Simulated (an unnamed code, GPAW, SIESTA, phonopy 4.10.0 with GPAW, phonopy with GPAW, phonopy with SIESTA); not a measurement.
**Y3Zr (Pm-3m): frozen phonons in the unit cell**

Is this structure of Y3Zr (Pm-3m) stable at the zone centre, and do the programs agree?

Main program and level: GPAW 26.7.0; DFT LDA, scalar-relativistic, plane waves, GPAW PAW setups (first level).

The structure was built from a prototype and need not be the compound's stable phase.

## (1) The starting structure

It takes space group Pm-3m (No. 221, cubic). The conventional cell has a = 4.897 Å, b = 4.897 Å, c = 4.897 Å, α = 90.00°, β = 90.00°, γ = 90.00°. Nearest to Zr lie 12 Y at 3.46 Å. Nearest to Y lie 4 Zr at 3.46 Å and 8 Y at 3.46 Å. Farther neighbours are not listed.

## (2) A first look

A cheap run with smearing and empty bands tells whether the crystal has a gap, which sets the smearing width and the k meshes later on.

This step: DFT LDA, scalar-relativistic, plane waves, PAW (unnamed code).

Contents of input.yaml:

```yaml
crystal:
  lattice:
    - [4.89665188, 0.0, 0.0]
    - [0.0, 4.89665188, 0.0]
    - [0.0, 0.0, 4.89665188]
  atoms:
    - { symbol: Zr, position: [0.0, 0.0, 0.0] }
    - { symbol: "Y", position: [0.0, 0.5, 0.5] }
    - { symbol: "Y", position: [0.5, 0.0, 0.5] }
    - { symbol: "Y", position: [0.5, 0.5, 0.0] }
kpoints:
  mp_grid: { grid: [4, 4, 4] }
hamiltonian:
  xc: lda
scf:
  occupations: { method: gaussian, width: 0.1 }
output:
  forces: true
  stress: true
  eigenvalues: true
```

The run is started by

```
$ dft run input.yaml --threads 2 --pin off --max-ram 5120MiB --backend cpu --events-out ev --progress --plain --runs-dir out
```

Numbers of over 12 decimals in the logs are rounded to 6 here.

The program printed:

```text
Engine: dft, aarch64-unknown-linux-gnu
Pseudopotentials: kind: paw
Pseudopotential: Zr, paw, valence charge 12, recommended cutoff 420 eV (normal), Zr.paw
Pseudopotential: Y, paw, valence charge 11, recommended cutoff 420 eV (normal), Y.paw
Functional definition: SPW92
  exchange = slater_x
  correlation = pw_c
Crystal: 4 atoms, lattice volume = 117.408 Å³
Basis set: ecut = 420 eV, 2301 PW (Γ)
Bands: 27, of which v1, the nominal top of the filled ones, is band 23 counted from 1 (22 counted from 0)
Symmetry: 48 space group operations
Space group: Pm-3m (ITA 221), of the structure as read, at distance tolerance 4.9e-5 Å
k-points: 10 of 64
Non-local potential: Zr, projectors of the file, l = 0: 3, l = 1: 2, l = 2: 2, l = 3: 2
Non-local potential: Y, projectors of the file, l = 0: 3, l = 1: 2, l = 2: 2, l = 3: 1
PAW form: soft (Blöchl's): semilocal exchange-correlation on the pseudo side does not see the compensation charge
[...]
E_closure    = 0.000000  (closes the sum)
  Σ components = -15313.634796   (vs F -15313.634796, Δ=0.00e0)
--- Forces (eV/Å), atoms counted from 1 ---
  atom   1  Zr    -0.00000000     0.00000000    -0.00000000
  atom   2  Y      0.00000000    -0.00000000     0.00000000
  atom   3  Y      0.00000000    -0.00000000     0.00000000
  atom   4  Y      0.00000000    -0.00000000     0.00000000
  max |Σ_I F_I| component: 6.59e-29 eV/Å
--- Stress (GPa, compression-positive) ---
       -4.297936       0.000000       0.000000
       -0.000000      -4.297936       0.000000
        0.000000       0.000000      -4.297936
  P = ⅓ Tr σ = -4.2979 GPa (-42.979 kbar)
--- Band table (eV; the first three rows and the last of 10) ---
  k-point 0: bands = [... 19 lower, 8.3776, 9.1814, 9.1814, 9.1814, 11.9560, 11.9560, 11.9560, 12.8526]
  k-point 1: bands = [... 19 lower, 8.8038, 9.4636, 9.5334, 9.5334, 11.3759, 11.8735, 11.8735, 11.9407]
  k-point 2: bands = [... 19 lower, 9.4881, 10.0976, 10.4128, 10.4128, 10.4829, 10.6376, 10.6376, 11.6229]
  k-point 9: bands = [... 19 lower, 8.2382, 11.2693, 11.2693, 11.2693, 11.3943, 11.3943, 11.4018, 11.7237]
[key lines of the parts left out:]
SCF converged after 7 iterations
Free energy (F): -15313.634796 eV
Fermi energy:    10.404763 eV
```

Elapsed: 1 s, on 2 threads of Arm Neoverse V2, shared host; peak memory 0.35 GiB.

Worked out from the results:

```yaml
pressure: -4.298 GPa
volume_per_atom: 29.35 Å³
gap_on_the_k_mesh: 0 eV
```

No gap opens on this mesh, so smearing is kept; the start stands at -4.3 GPa.

## (3) Relaxing the cell, GPAW LDA

A level has its own equilibrium cell, which is sought here; levels that aren't relaxed below take the first one's cell. Plane waves don't move with the atoms and converge with the cutoff; the PAW setups add fixed atomic parts.

This step: DFT LDA, scalar-relativistic, plane waves, GPAW PAW setups (GPAW 26.7.0).

Contents of relax.py:

```python
import os
import numpy as np
from ase.io import read, write
from gpaw import GPAW, PW, FermiDirac
from ase.constraints import FixSymmetry
from ase.optimize import BFGS
from ase.filters import FrechetCellFilter

def calculator(label):
    return GPAW(mode=PW(500), xc='LDA', kpts={'size': (8, 8, 8), 'gamma': True}, occupations=FermiDirac(0.1),
                convergence={'forces': 1e-4, 'density': 1e-7}, maxiter=200, txt=label + '.txt')

atoms = read('POSCAR')
atoms.set_constraint(FixSymmetry(atoms, symprec=1e-3))
atoms.calc = calculator('relax')
opt = BFGS(FrechetCellFilter(atoms), trajectory='relax.traj')
if not opt.run(fmax=0.002, steps=80):
    raise RuntimeError('relaxation not converged')
print('cell', atoms.cell.cellpar().round(4), 'volume per atom', round(atoms.get_volume() / len(atoms), 4))
```

Contents of POSCAR:

```
Zr Y 
 1.0000000000000000
     4.8966518800000003    0.0000000000000000    0.0000000000000000
     0.0000000000000000    4.8966518800000003    0.0000000000000000
     0.0000000000000000    0.0000000000000000    4.8966518800000003
 Zr  Y  
   1   3
Direct
  0.0000000000000000  0.0000000000000000  0.0000000000000000
  0.0000000000000000  0.5000000000000000  0.5000000000000000
  0.5000000000000000  0.0000000000000000  0.5000000000000000
  0.5000000000000000  0.5000000000000000  0.0000000000000000
```

The run is started by

```
$ mpirun -n 2 gpaw python relax.py
```

The program printed:

```text
[clock times left out]
Step          Energy          fmax
BFGS:    0      -23.490004        0.808356
BFGS:    1      -23.515134        0.736628
BFGS:    2      -23.623363        0.048546
BFGS:    3      -23.624871        0.002635
BFGS:    4      -23.624813        0.000014
cell [ 4.7481  4.7481  4.7481 90.     90.     90.    ] volume per atom 26.7617
cell [ 4.7481  4.7481  4.7481 90.     90.     90.    ] volume per atom 26.7617
```

Step by step:

```tsv
step	energy less that of the first step (eV)	volume (Å³)
1	0.0000	117.41
2	-0.0251	116.40
3	-0.1334	106.49
4	-0.1349	107.08
5	-0.1348	107.05
```

```tsv
conventional cell, symmetrised	before	after	change
a (Å)	4.897	4.748	-3.0 %
b (Å)	4.897	4.748	-3.0 %
c (Å)	4.897	4.748	-3.0 %
volume (Å³/atom)	29.35	26.76	-8.8 %
```

The relaxed structure:

```
Zr Y
1.0
     4.74815    0.00000    0.00000
     0.00000    4.74815    0.00000
     0.00000    0.00000    4.74815
Zr Y
1 3
Direct
  0.00000 0.00000 0.00000
  0.00000 0.50000 0.50000
  0.50000 0.00000 0.50000
  0.50000 0.50000 0.00000
```

Numbers from this step:

| Item | Value |
| --- | --- |
| volume per atom | 26.76 Å³ |

The free energy falls by 33.7 meV an atom, and the optimiser's largest gradient, the cell's included, ends at 1.4e-5 eV/Å.

## (4) Displaced cells, GPAW LDA (own cell)

At the zone centre all cells move alike, so single atoms of the unit cell are moved, by 0.02 Å along the few directions that symmetry leaves unlike.

Contents of forces.py:

```python
import os
import numpy as np
from ase.io import read, write
from gpaw import GPAW, PW, FermiDirac
from glob import glob
from ase.parallel import parprint, world

def calculator(label):
    return GPAW(mode=PW(500), xc='LDA', kpts={'size': (8, 8, 8), 'gamma': True}, occupations=FermiDirac(0.1),
                convergence={'forces': 1e-4, 'density': 1e-7}, maxiter=200, txt=label + '.txt')

forces = []
for name in sorted(glob('POSCAR-*')):
    atoms = read(name, format='vasp')
    atoms.calc = calculator(name.replace('POSCAR', 'disp'))
    forces.append(atoms.get_forces())
    parprint(name, 'energy', round(atoms.get_potential_energy(), 6), 'eV  largest force', round(float(abs(forces[-1]).max()), 5), 'eV/A', flush=True)
if world.rank == 0:
    np.save('forces.npy', np.array(forces))
```

Contents of POSCAR:

```
Zr Y 
 1.0000000000000000
     4.7481493000000006    0.0000000000000000    0.0000000000000000
     0.0000000000000000    4.7481493000000006    0.0000000000000000
     0.0000000000000000    0.0000000000000000    4.7481493000000006
 Zr  Y  
   1   3
Direct
  0.0000000000000000  0.0000000000000000  0.0000000000000000
  0.0000000000000000  0.5000000000000000  0.5000000000000000
  0.5000000000000000  0.0000000000000000  0.5000000000000000
  0.5000000000000000  0.5000000000000000  0.0000000000000000
```

Contents of displace.py:

```python
import phonopy
from phonopy.interface.calculator import read_crystal_structure, write_supercells_with_displacements

cell, info = read_crystal_structure('POSCAR', interface_mode='vasp')
ph = phonopy.Phonopy(cell, supercell_matrix=[1, 1, 1], primitive_matrix='P')
ph.generate_displacements(distance=0.02)
write_supercells_with_displacements('vasp', ph.supercell, ph.supercells_with_displacements)
ph.save('phonopy_disp.yaml')
print(len(ph.supercells_with_displacements), 'displaced supercells of', len(ph.supercell), 'atoms')
```

The run is started by

```
$ python displace.py
$ mpirun -n 2 gpaw python forces.py
```

The program printed:

```text
POSCAR-001 energy -23.539403 eV  largest force 0.07778 eV/A
POSCAR-002 energy -23.539206 eV  largest force 0.07945 eV/A
```

The largest force component is 0.079 eV/Å.

## (5) From forces to phonons, GPAW LDA (own cell)

Forces over shifts give the constants, symmetry fills in the rest, and the drift of the forces is removed so that the acoustic modes vanish at Γ.

Contents of phonons.py:

```python
import numpy as np
import phonopy

ph = phonopy.load('phonopy_disp.yaml', produce_fc=False, is_nac=False)
f = np.load('forces.npy')
ph.forces = f - f.mean(axis=1, keepdims=True)
ph.produce_force_constants()
ph.symmetrize_force_constants()
ph.run_qpoints([[0, 0, 0]])
print('THz', np.round(ph.qpoints.frequencies[0], 3))
ph.set_irreps([0, 0, 0], degeneracy_tolerance=0.05)
ph.show_irreps()
```

The run is started by

```
$ python phonons.py
```

The program printed:

```text
THz [-0.     0.     0.     3.542  3.542  3.542  3.995  3.995  3.995  4.541
  4.541  4.541]

-------------------------------
  Irreducible representations
-------------------------------
q-point: [0. 0. 0.]
Point group: m-3m
Point group at q-point: m-3m

Original rotation matrices:

     1         2         3         4         5         6
 --------  --------  --------  --------  --------  --------
  1  0  0  -1  0  0   0 -1  0   0  1  0  -1  0  0   1  0  0
  0  1  0   0 -1  0   1  0  0  -1  0  0   0 -1  0   0  1  0
  0  0  1   0  0 -1   0  0  1   0  0 -1   0  0  1   0  0 -1

     7         8         9        10        11        12
 --------  --------  --------  --------  --------  --------
  0  1  0   0 -1  0   1  0  0  -1  0  0   0 -1  0   0  1  0
 -1  0  0   1  0  0   0 -1  0   0  1  0  -1  0  0   1  0  0
  0  0  1   0  0 -1   0  0 -1   0  0  1   0  0 -1   0  0  1

    13        14        15        16        17        18
 --------  --------  --------  --------  --------  --------
 -1  0  0   1  0  0   0  1  0   0 -1  0   0  0  1   0  0 -1
  0  1  0   0 -1  0   1  0  0  -1  0  0   1  0  0  -1  0  0
  0  0 -1   0  0  1   0  0 -1   0  0  1   0  1  0   0 -1  0

    19        20        21        22        23        24
 --------  --------  --------  --------  --------  --------
  0  0  1   0  0 -1   0  0  1   0  0 -1   0  0  1   0  0 -1
  0 -1  0   0  1  0  -1  0  0   1  0  0   0  1  0   0 -1  0
  1  0  0  -1  0  0   0 -1  0   0  1  0  -1  0  0   1  0  0

    25        26        27        28        29        30
 --------  --------  --------  --------  --------  --------
  0  0 -1   0  0  1   0  0 -1   0  0  1   0  0 -1   0  0  1
  1  0  0  -1  0  0   0 -1  0   0  1  0  -1  0  0   1  0  0
  0 -1  0   0  1  0  -1  0  0   1  0  0   0  1  0   0 -1  0

    31        32        33        34        35        36
 --------  --------  --------  --------  --------  --------
  0  0 -1   0  0  1   0  1  0   0 -1  0   1  0  0  -1  0  0
[...]
37        38        39        40        41        42
 --------  --------  --------  --------  --------  --------
[...]
43        44        45        46        47        48
 --------  --------  --------  --------  --------  --------
[...]
Transformation matrix:

 1.000  0.000  0.000
 0.000  1.000  0.000
 0.000  0.000  1.000

Rotation matrices after transformation matrix:

     E         i        C4        S4       C4^2       sgh
 --------  --------  --------  --------  --------  --------
[...]
C4        S4       C4^2       sgh       C2        sgd
 --------  --------  --------  --------  --------  --------
[...]
C4^2       sgh       C2        sgd       C3        S6
 --------  --------  --------  --------  --------  --------
[...]
C2        sgd       C3        S6        C4        S4
 --------  --------  --------  --------  --------  --------
[...]
C3        S6        C2        sgd       C3        S6
 --------  --------  --------  --------  --------  --------
[...]
C4        S4        C3        S6        C4        S4
 --------  --------  --------  --------  --------  --------
[...]
0  1  0   0 -1  0   0  0  1   0  0 -1   0  0  1   0  0 -1
  1  0  0  -1  0  0   1  0  0  -1  0  0   0 -1  0   0  1  0

    C3        S6        C2        sgd       C3        S6
 --------  --------  --------  --------  --------  --------
  0 -1  0   0  1  0  -1  0  0   1  0  0   0 -1  0   0  1  0
  0  0  1   0  0 -1   0  0  1   0  0 -1   0  0 -1   0  0  1
 -1  0  0   1  0  0   0  1  0   0 -1  0   1  0  0  -1  0  0

    C2        sgd       C3        S6        C4        S4
 --------  --------  --------  --------  --------  --------
 -1  0  0   1  0  0   0  1  0   0 -1  0   1  0  0  -1  0  0
  0  0 -1   0  0  1   0  0 -1   0  0  1   0  0 -1   0  0  1
  0 -1  0   0  1  0  -1  0  0   1  0  0   0  1  0   0 -1  0

Character table:

  1 (  -0.000): T1u
    ( 3,   0.0) ( 3, 180.0) ( 1,   0.0) ( 1, 180.0) ( 1, 180.0) ( 1,   0.0)
    ( 1,   0.0) ( 1, 180.0) ( 1, 180.0) ( 1,   0.0) ( 1, 180.0) ( 1,   0.0)
    ( 1, 180.0) ( 1,   0.0) ( 1, 180.0) ( 1,   0.0) ( 0,   0.0) ( 0,   0.0)
    ( 1, 180.0) ( 1,   0.0) ( 0,   0.0) ( 0,   0.0) ( 1,   0.0) ( 1, 180.0)
    ( 0,   0.0) ( 0,   0.0) ( 1, 180.0) ( 1,   0.0) ( 0,   0.0) ( 0,   0.0)
    ( 1,   0.0) ( 1, 180.0) ( 0,   0.0) ( 0,   0.0) ( 1,   0.0) ( 1, 180.0)
    ( 0,   0.0) ( 0,   0.0) ( 1, 180.0) ( 1,   0.0) ( 0,   0.0) ( 0,   0.0)
    ( 1, 180.0) ( 1,   0.0) ( 0,   0.0) ( 0,   0.0) ( 1,   0.0) ( 1, 180.0)

  4 (   3.542): T1u
    ( 3,   0.0) ( 3, 180.0) ( 1,   0.0) ( 1, 180.0) ( 1, 180.0) ( 1,   0.0)
    ( 1,   0.0) ( 1, 180.0) ( 1, 180.0) ( 1,   0.0) ( 1, 180.0) ( 1,   0.0)
    ( 1, 180.0) ( 1,   0.0) ( 1, 180.0) ( 1,   0.0) ( 0,   0.0) ( 0,   0.0)
    ( 1, 180.0) ( 1,   0.0) ( 0,   0.0) ( 0,   0.0) ( 1,   0.0) ( 1, 180.0)
    ( 0,   0.0) ( 0,   0.0) ( 1, 180.0) ( 1,   0.0) ( 0,   0.0) ( 0,   0.0)
    ( 1,   0.0) ( 1, 180.0) ( 0,   0.0) ( 0,   0.0) ( 1,   0.0) ( 1, 180.0)
    ( 0,   0.0) ( 0,   0.0) ( 1, 180.0) ( 1,   0.0) ( 0,   0.0) ( 0,   0.0)
    ( 1, 180.0) ( 1,   0.0) ( 0,   0.0) ( 0,   0.0) ( 1,   0.0) ( 1, 180.0)

  7 (   3.995): T2u
[...]
10 (   4.541): T1u
    ( 3,   0.0) ( 3, 180.0) ( 1,   0.0) ( 1, 180.0) ( 1, 180.0) ( 1,   0.0)
    ( 1,   0.0) ( 1, 180.0) ( 1, 180.0) ( 1,   0.0) ( 1, 180.0) ( 1,   0.0)
    ( 1, 180.0) ( 1,   0.0) ( 1, 180.0) ( 1,   0.0) ( 0,   0.0) ( 0,   0.0)
    ( 1, 180.0) ( 1,   0.0) ( 0,   0.0) ( 0,   0.0) ( 1,   0.0) ( 1, 180.0)
    ( 0,   0.0) ( 0,   0.0) ( 1, 180.0) ( 1,   0.0) ( 0,   0.0) ( 0,   0.0)
    ( 1,   0.0) ( 1, 180.0) ( 0,   0.0) ( 0,   0.0) ( 1,   0.0) ( 1, 180.0)
    ( 0,   0.0) ( 0,   0.0) ( 1, 180.0) ( 1,   0.0) ( 0,   0.0) ( 0,   0.0)
    ( 1, 180.0) ( 1,   0.0) ( 0,   0.0) ( 0,   0.0) ( 1,   0.0) ( 1, 180.0)
```

Numbers from this step:

```yaml
highest_optical_zone_centre_mode_no_lo_to_term: 151.5 cm⁻¹
lowest_optical_zone_centre_mode: 118.1 cm⁻¹
```

No LO-TO term; unit eigenvectors of the mass-weighted matrix. The modes at Γ (shares of kinetic energy by element, %):

```tsv
mode	frequency (cm⁻¹)	symmetry	Zr %	Y %
1	0.0	T1u	25	75
2	0.0	T1u	25	75
3	0.0	T1u	25	75
4	118.1	T1u	61	39
5	118.1	T1u	61	39
6	118.1	T1u	61	39
7	133.3	T2u	0	100
8	133.3	T2u	0	100
9	133.3	T2u	0	100
10	151.5	T1u	13	87
11	151.5	T1u	13	87
12	151.5	T1u	13	87
```

Displacements in mode 6 (118.1 cm⁻¹), the largest set to 1:
```
Zr1  1.00 -0.17  0.51
Y2   0.10  0.10 -0.29
Y3  -0.56 -0.02 -0.29
Y4  -0.56  0.10  0.05
```

Displacements in mode 11 (151.5 cm⁻¹), the largest set to 1:
```
Zr1 -0.42  0.02  0.02
Y2   1.00  0.01  0.01
Y3  -0.29 -0.04  0.01
Y4  -0.29  0.01 -0.04
```

The lowest optical mode at Γ lies at 118 cm⁻¹.

## (6) Displaced cells, SIESTA LDA DZP

Strictly confined atomic orbitals (DZP) keep the basis small; forces then carry an error of the basis and a ripple from the real-space grid.

This step: DFT LDA, numerical atomic orbitals (DZP), PseudoDojo norm-conserving pseudopotentials converted to PSML (SIESTA 5.4.2).

Contents of forces.py:

```python
import os
import numpy as np
from ase.io import read, write
from ase.units import Rydberg
from ase.calculators.siesta import Siesta
from ase.calculators.siesta.parameters import Species
from glob import glob

def calculator(label):
    return Siesta(label='siesta', directory=label, command='mpirun -n 2 siesta < PREFIX.fdf > PREFIX.out', xc='PW92', basis_set='DZP',
                  energy_shift=0.002 * Rydberg, mesh_cutoff=300 * Rydberg, spin='non-polarized', pseudo_path=os.path.abspath('pseudo'), symlink_pseudos=True,
                  species=[Species(symbol=e, basis_set='DZP', pseudopotential=e + '.psml') for e in ['Zr', 'Y']],
                  fdf_arguments={'kgrid.MonkhorstPack': ['8 0 0 0.0', '0 8 0 0.0', '0 0 8 0.0'], 'SCF.DM.Tolerance': 1e-6, 'MaxSCFIterations': 200, 'SCF.MustConverge': True,
                                 'ElectronicTemperature': '0.1 eV', 'SCF.Mixer.Weight': 0.2, 'SCF.Mixer.History': 8, 'Diag.ParallelOverK': True})

forces = []
for name in sorted(glob('POSCAR-*')):
    atoms = read(name, format='vasp')
    atoms.calc = calculator(name.replace('POSCAR', 'disp'))
    forces.append(atoms.get_forces())
    print(name, 'energy', round(atoms.get_potential_energy(), 6), 'eV  largest force', round(float(abs(forces[-1]).max()), 5), 'eV/A', flush=True)
np.save('forces.npy', np.array(forces))
```

POSCAR is that of step 4.

displace.py is that of step 4.

The run is started by

```
$ python displace.py
$ python forces.py
```

The program printed:

```text
POSCAR-001 energy -4713.461207 eV  largest force 0.08412 eV/A
POSCAR-002 energy -4713.460988 eV  largest force 0.08559 eV/A
```

The largest force component is 0.086 eV/Å.

[end of part 1 of 2]

[Host names and launcher messages were left out of these logs when they were recorded.]

[Logs are printed without paths, hosts, clocks, repeated set-up lines and the standing remarks that a program may print on its own settings, such as how far it seeks lower states.]

[Hosts, paths, dates, database ids (printed as entryN), source tags and the programs' standing remarks are cut or masked in the printed files.]
